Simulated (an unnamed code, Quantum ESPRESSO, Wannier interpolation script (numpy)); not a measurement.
## 1 ML V on Ta(110), 1 substrate layers: intrinsic Hall effects

How large a transverse current does the Berry curvature of 1 ML V on Ta(110), 1 substrate layers drive, and how does it follow the filling?

Method: PBE, plane waves, spinors with spin–orbit coupling; Wannier interpolation on the unnamed code's states.

Most raw output is cut from this account.

## (1) The structure

The cell holds 2 atoms: 1 Ta and 1 V. Its edges and angles: a = 2.860 Å, b = 2.860 Å, c = 16.224 Å, α = 90.0°, β = 90.0°, γ = 109.5°. pseudomorphic film on a typed substrate lattice, hard-sphere layer spacings, unrelaxed, 14 A of vacuum. Vacuum lies along c.

 

## (2) Self-consistent run

Without spin–orbit coupling the anomalous Hall conductivity of a collinear magnet vanishes, so the run uses two-component states. It also sets the energy scale for the windows of the Wannier step. With the coupling on, the direction of the moments lowers the symmetry and decides which components may be finite. A path through the zone is solved too, as a test for the model.

Starting order: parallel moments, majority spin along (0.00, 0.00, 1.00).

input.yaml

```yaml
crystal:
  lattice:
    - [1.65128, -2.335263, 0.0]
    - [1.65128, 2.335263, 0.0]
    - [0.0, 0.0, 16.224062]
  atoms:
    - { symbol: Ta, position: [0.0, 0.0, 0.431458] }
    - { symbol: V, position: [0.5, 0.5, 0.568542], spin: 1.5, spin_axis: [0.0, 0.0, 1.0] }
kpoints:
  mp_grid: { grid: [8, 8, 1] }
  band_path:
    path:
      - [0.0, 0.0, 0.0]
      - [0.5, -0.5, 0.0]
      - [0.6250000459, -0.3749999541, 0.0]
      - [0.3749999541, 0.3749999541, 0.0]
      - [0.0, 0.0, 0.0]
      - [0.5, 0.0, 0.0]
    npoints: 15
scf:
  occupations: { method: gaussian, width: 0.01 }
  n_extra_bands: 28
  max_iter: 120
hamiltonian:
  xc: pbe
  pseudopotentials: { kind: nc_fr }
magnetization:
  noncollinear: true
  spin_orbit: true
basis:
  ecutwfc: 910.0
  xc_grid: 2
output:
  write_bands: true
  eigenvalues: true
checkpoint:
  write: ck
```

Started as:

```bash
dft run input.yaml --threads 2 --pin off --max-ram 6144MiB --backend cpu --events-out ev --progress --plain --runs-dir out
```

Wall time 3.7 min (2 threads of Arm Neoverse V2, shared host); peak memory 1.7 GiB; 7.3 min of CPU time.

This step gave:

| Quantity | Value |
| --- | --- |
| Fermi energy | 1.637 eV |
| magnetization | 1.797 μB |

Spin moment about the atom, smooth weight 0.5 Å wide by atom:

```
atom  x (μB)  y (μB)  z (μB)  size
 Ta1    0.00    0.00   -0.03  0.03
  V2    0.00    0.00    1.35  1.35
```

The run ends ferromagnetic, in the typed pattern.

The cutoff lies under the one recommended for these potentials, to save time; total energies need not be converged at it.

## (3) The Wannier set

Hall sums need up to millions of k-points, far too many to solve directly. Wannier functions carry the Hamiltonian from a coarse mesh to any point. States in the frozen window are kept exactly on the mesh, and the wide outer window gives the s and p orbitals states to project on.

Trial orbitals: Ta 6s, Ta 6p, Ta 5d, V 4s, V 4p and V 3d (36 spinor functions). The windows are counted from the Fermi energy of the run before: outer to 38.0 eV above it, frozen to 3.0 eV.

input.yaml, the sections that differ from step 2:

```yaml
kpoints:
  mp_grid: { grid: [8, 8, 1] }
checkpoint:
  read: ck
  post_process_only: true
output:
  wannier:
    kmesh: [5, 5, 1]
    projections:
      - { species: Ta, l: s, shell: 6 }
      - { species: Ta, l: p, shell: 6 }
      - { species: Ta, l: d, shell: 5 }
      - { species: V, l: s, shell: 4 }
      - { species: V, l: p, shell: 4 }
      - { species: V, l: d, shell: 3 }
    seedname: w
    disentanglement: { window: [-4.96, 39.64], frozen_window: [-4.96, 4.64] }
# crystal, scf, hamiltonian, magnetization, basis: as in step 2
```

Wall time 10 min (2 threads); peak memory 2.5 GiB; 21 min of CPU time.

The run warns that some states missed the solver's threshold; the test on the path below shows whether that reached the model.

The run wrote the overlaps, projections and energies for the next step.

## (4) Berry-phase sums

Now the model is summed over the zone. Several meshes show the convergence; the finer ones use the symmetry of the state to skip equivalent points.

A script picks the subspace from the projections, lowers the spread by a short descent, and takes spin and orbital operators from the orthonormalised projections. Pairs of states closer than 0.02 eV are damped in the spin and orbital sums (the key broadening serves the optics alone). Meshes are rounded to multiples of the Wannier mesh, and the results are averaged over the point group, which imposes its zeros and equalities. The tops of the windows are set anew from the energies on the Wannier mesh. The cell holds 16.2 Å along the normal, vacuum included. Logs give S/cm of that cell; tables and results give the sheet's conductance, and components with a current or field along the normal have no meaning. The axis is that of the majority spin, which the programs print as a positive magnetization.

berry.in

```
seed = w
model = projections
fermi_energy = 1.63735
temperature = 100
threads = 2
electrons = 10
moments = -0.000 -0.000 -0.028  -0.000 0.000 1.345
meshes = 45 45 1  95 95 1  145 145 1
reduce_mesh = true
outer_window = -4.96 39.59
frozen_window = -4.96 4.64
subspace_iterations = 15
spread_steps = 150
start = atomic
broadening = 0.1
plane = -0.5 -0.5 -0.0  1 0 0  0 1 0
plane_points = 61
node_window = 0.2
node_mesh = 14
tight_binding_limit = true
bands_file = bands.tsv
path = 0 0 0  0.5 -0.5 0  0.62500005 -0.37499995 0  0.37499995 0.37499995 0  0 0 0  0.5 0 0
check_window = 1.5
```

Started as:

```bash
python berry.py berry.in
```

Wall time 27 s (2 threads); peak memory 0.55 GiB.

Counting electrons on the dense mesh moves the Fermi energy by -30 meV from the typed one; the mesh and smearing of the self-consistent run and the miss of the model all enter. All sums of the script use the moved value.

The model follows the run's bands within 1.5 eV of the Fermi energy to 11 meV r.m.s. and 57 meV at worst, inside the 50 and 400 meV that were set as limits.

Wannier model against the run's bands. The electronic bands at the labelled points (eV, zero at the Fermi level of the self-consistent run; # counts the bands kept):

```
          point     #7     #8     #9    #10    #11   #12   #13   #14
              Γ  -1.01  -0.59  -0.49  -0.32   0.01  0.36  0.42  0.54
0.47 of the way  -0.75  -0.61  -0.39  -0.27  -0.23  0.39  0.59  0.65
              Y  -1.07  -0.32  -0.14   0.63   0.71  1.56  1.82  1.94
0.47 of the way  -1.17  -0.35  -0.29   0.52   0.72  1.08  1.58  1.86
             C0  -1.35  -0.58  -0.56   0.06   0.60  0.70  0.93  1.29
0.53 of the way  -0.87  -0.48  -0.30   0.09   0.64  0.70  0.71  1.20
             Σ0  -1.35  -0.58  -0.56   0.06   0.60  0.70  0.93  1.29
0.47 of the way  -1.23  -1.05  -0.83  -0.80  -0.03  0.18  0.36  0.74
              Γ  -1.01  -0.59  -0.49  -0.32   0.01  0.36  0.42  0.54
0.47 of the way  -0.96  -0.83  -0.78  -0.66   0.11  0.25  0.42  0.60
              S  -0.87  -0.49  -0.28   0.10   0.66  0.71  0.72  1.17
```

The same for DFT:

```
point     #7     #8     #9    #10   #11   #12   #13   #14
    Γ  -1.01  -0.59  -0.49  -0.32  0.01  0.36  0.42  0.54
    Y  -1.05  -0.31  -0.13   0.63  0.72  1.58  1.82  1.93
   C0  -1.35  -0.58  -0.56   0.06  0.59  0.70  0.93  1.29
   Σ0  -1.35  -0.58  -0.56   0.06  0.59  0.70  0.93  1.29
    Γ  -1.01  -0.59  -0.49  -0.32  0.01  0.36  0.42  0.54
    S  -0.87  -0.49  -0.33   0.07  0.64  0.65  0.71  1.18
```

On the meshes from coarse to fine the Hall conductance at 100 K reads -0.971, -0.645 and -1.062 e²/h. The last step changes it by about 39 %, so the sum is not converged.

On the meshes from coarse to fine the spin Hall component z:xy at 100 K reads -0.683, -0.650 and -0.642 (hbar/e) e²/h. The last step changes it by about 1 %, so at the Fermi energy the sum has settled for this model.

T = 100 K, mesh [145, 145, 1]. Table of anomalous Hall conductivity, xy by shift of the Fermi energy, zero at the neutral filling:

```
shift of the Fermi energy (eV)  anomalous Hall conductivity, xy (e²/h)
                         -1.50                                  -0.429
                         -1.40                                   0.755
                         -1.35                                   0.971
                         -1.25                                    1.16
                         -1.20                                    1.35
                         -1.10                                   0.871
                         -1.00                                   0.876
                         -0.95                                   0.248
                         -0.85                                    1.43
                         -0.75                                    1.61
                         -0.70                                   0.911
                         -0.60                                   0.228
                         -0.55                                  -0.113
                         -0.45                                   0.314
                         -0.35                                  -0.222
                         -0.30                                    1.07
                         -0.20                                    0.58
                         -0.10                                  -0.604
                         -0.05                                  -0.906
                          0.00                                   -1.06
                          0.05                                   -1.62
                          0.10                                  -0.291
                          0.20                                  -0.555
                          0.30                                   -1.28
                          0.35                                   -1.65
                          0.45                                   -1.75
                          0.55                                   -1.11
                          0.60                                  -0.499
                          0.70                                   -1.83
                          0.75                                   -2.14
                          0.85                                  -0.312
                          0.95                                   0.206
                          1.00                                   0.329
                          1.10                                   0.395
                          1.20                                   0.351
                          1.25                                  -0.874
                          1.35                                   -1.64
                          1.40                                   -1.59
                          1.50                                   -1.08
```

T = 100 K, mesh [145, 145, 1]. Table of spin Hall conductivity, z:xy by shift of the Fermi energy, zero at the neutral filling:

```
shift of the Fermi energy (eV)  spin Hall conductivity, z:xy ((hbar/e) e²/h)
                         -1.50                                         0.354
                         -1.35                                         0.382
                         -1.20                                         0.321
                         -1.05                                        -0.223
                         -0.95                                        -0.299
                         -0.80                                         0.193
                         -0.65                                        -0.006
                         -0.50                                        -0.167
                         -0.35                                        -0.492
                         -0.20                                        -0.911
                         -0.05                                        -0.214
                          0.00                                        -0.642
                          0.05                                         -1.27
                          0.20                                        -0.387
                          0.35                                        -0.074
                          0.50                                         -1.66
                          0.65                                        -0.759
                          0.80                                         -1.93
                          0.95                                         -1.03
                          1.05                                        -0.822
                          1.20                                        -0.903
                          1.35                                        -0.879
                          1.50                                        -0.712
```

The orbital current is built from atom-centred L of all projected shells; its size, and at times its sign, hang on that choice and on the model.

T = 100 K, mesh [145, 145, 1]. Table of orbital Hall conductivity, z:xy by shift of the Fermi energy, zero at the neutral filling:

```
shift of the Fermi energy (eV)  orbital Hall conductivity, z:xy ((hbar/e) e²/h)
                         -1.50                                             3.47
                         -1.40                                             4.08
                         -1.30                                             4.37
                         -1.20                                             3.59
                         -1.10                                             3.43
                         -1.00                                             4.15
                         -0.90                                             5.53
                         -0.80                                             6.96
                         -0.65                                             6.33
                         -0.55                                             6.23
                         -0.45                                             6.23
                         -0.35                                             6.27
                         -0.25                                             5.55
                         -0.15                                             5.85
                         -0.05                                             6.21
                          0.00                                             6.20
                          0.05                                             6.27
                          0.15                                             6.62
                          0.25                                             7.38
                          0.35                                             6.82
                          0.45                                             7.39
                          0.55                                             7.09
                          0.65                                             8.07
                          0.80                                             7.50
                          0.90                                             5.80
                          1.00                                             6.21
                          1.10                                             6.38
                          1.20                                             6.12
                          1.30                                             5.89
                          1.40                                             5.55
                          1.50                                             4.63
```

Sign(Ω) log10(1 + |Ω|/Å²), Ω along z of the filled states over k along [1.0, 0.0, 0.0] and k along [0.0, 1.0, 0.0].

Ten even steps from '0' (-1.16) to '9' (1.85), each cell a mean:
```
333333443565433343443454333333
333333433357543333335684333333
334333333336643333301653333333
333323422334544332101332233333
334335422223444433322333223333
433322345553444333334333335865
333321356876444333334432225553
573332357996544443333443100245
567653335667245444433334213334
344554444452344444443334423333
333344444455433344543333433333
433333433444443334554333333334
333323333344444443454433444333
433301333334445544777533346654
442001343333444446799752233355
355522234433333334678653123333
568533333443333333355543233334
333322332223443333322224533433
333332232101233344432224333333
333333356113333335633333333433
333333486533333334653334334333
333333353454333433454344333333
```
Columns: k along [1.0, 0.0, 0.0] from -0.5 to 0.5; rows upwards: k along [0.0, 1.0, 0.0] from -0.5 to 0.5.

## (5) Another try

The frozen window is ended under the Fermi energy on purpose, to show what it protects.

berry.in

```
seed = w
model = projections
fermi_energy = 1.63735
temperature = 100
threads = 2
electrons = 10
moments = -0.000 -0.000 -0.028  -0.000 0.000 1.345
meshes = 45 45 1  95 95 1
reduce_mesh = true
outer_window = -4.96 39.59
subspace_iterations = 15
spread_steps = 150
start = atomic
broadening = 0.1
frozen_window = -4.96 1.14
bands_file = bands.tsv
path = 0 0 0  0.5 -0.5 0  0.62500005 -0.37499995 0  0.37499995 0.37499995 0  0 0 0  0.5 0 0
check_window = 1.5
```

Started as:

```bash
python berry.py berry.in
```

It took 15 s on 2 threads; peak memory 0.55 GiB.

Numbers from this step:

| Item | Value |
| --- | --- |
| gauge-invariant spread | 31.79 Å² |
| miss along the path near the Fermi energy, r.m.s. | 0.1216 eV |
| miss along the path near the Fermi energy, largest | 0.6023 eV |
| total spread | 44.63 Å² |

The miss along the path goes from 11 to 122 meV r.m.s. This model isn't held to the run's states at the Fermi energy, so its sums don't count.

## (6) A changed input

One choice of the model is changed to see whether the results hang on it: a long subspace iteration.

Changes to berry.in since step 5:

```diff
@@ -10,3 +10,3 @@
 outer_window = -4.96 39.59
-subspace_iterations = 15
+frozen_window = -4.96 4.64
 spread_steps = 150
@@ -14,3 +14,3 @@
 broadening = 0.1
-frozen_window = -4.96 1.14
+subspace_iterations = 120
 bands_file = bands.tsv
```

Started as:

```bash
python berry.py berry.in
```

Elapsed: 45 s, on 2 threads; peak memory 0.55 GiB.

This step gave:

| Property | Result |
| --- | --- |
| gauge-invariant spread | 33.38 Å² |
| miss along the path near the Fermi energy, r.m.s. | 0.009656 eV |
| miss along the path near the Fermi energy, largest | 0.04800 eV |
| total spread | 44.08 Å² |

On the same mesh the Hall value goes from -0.645 to -1.27 e²/h, a change of 96 %, on a mesh that isn't converged, so noise and choice aren't told apart. The Nernst value goes from 2.2 to 0.77 nA/K.

## (7) Summary of results

- state: ferromagnetic
- anomalous Hall conductivity at 100 K, σ_xy: -1.062 e²/h
- anomalous Nernst conductivity at 100 K: 0.67 nA/K, in doubt
- spin Hall conductivity z:xy (spin:current,field) at 100 K: -0.642 (hbar/e) e²/h
- Wannier functions: 36, miss along the path 11 meV r.m.s. near the Fermi energy

At 100 K the intrinsic Hall conductivity of the sheet is -1.06 e²/h (in doubt, see below). The spin Hall conductivity z:xy is -0.642 (hbar/e) e²/h. In doubt: the Hall value (not converged in the mesh) and the Nernst value (not converged in the mesh). A shift of the Fermi energy by ±0.1 eV moves the largest component between -1.62 and -0.291 e²/h, so doping, disorder or another functional can change it much. The curvature is concentrated in small spots (up to 315 Å² on the map), which is why the sums need dense meshes. In the results only the spin Hall component with the spin along the moments is given; where spin–orbit splittings are small, it also hangs on the damping of close pairs (0.02 eV here). Only the intrinsic part is computed; wherever there are carriers, scattering adds side-jump and skew parts of either sign. The typed magnetic state was kept; it was not shown to be the lowest, and a real sample may order otherwise. The atoms were not relaxed.

[Logs and program files are shortened in this print: banners, set-up blocks, solver, clock and traceback lines can be left out without a mark of their own.]

[Logs are printed without paths, hosts, clocks, repeated set-up lines and the standing remarks that a program may print on its own settings, such as how far it seeks lower states.]

[Hosts, paths, dates, database ids (printed as entryN), source tags and the programs' standing remarks are cut or masked in the printed files.]

[Where a cell is said to come from a database of computed structures, the database is the Materials Project.]

[Lattice constants of own cells that a recipe calls measured were typed without a cited source.]

[This study's Quantum ESPRESSO runs used version 7.5.]
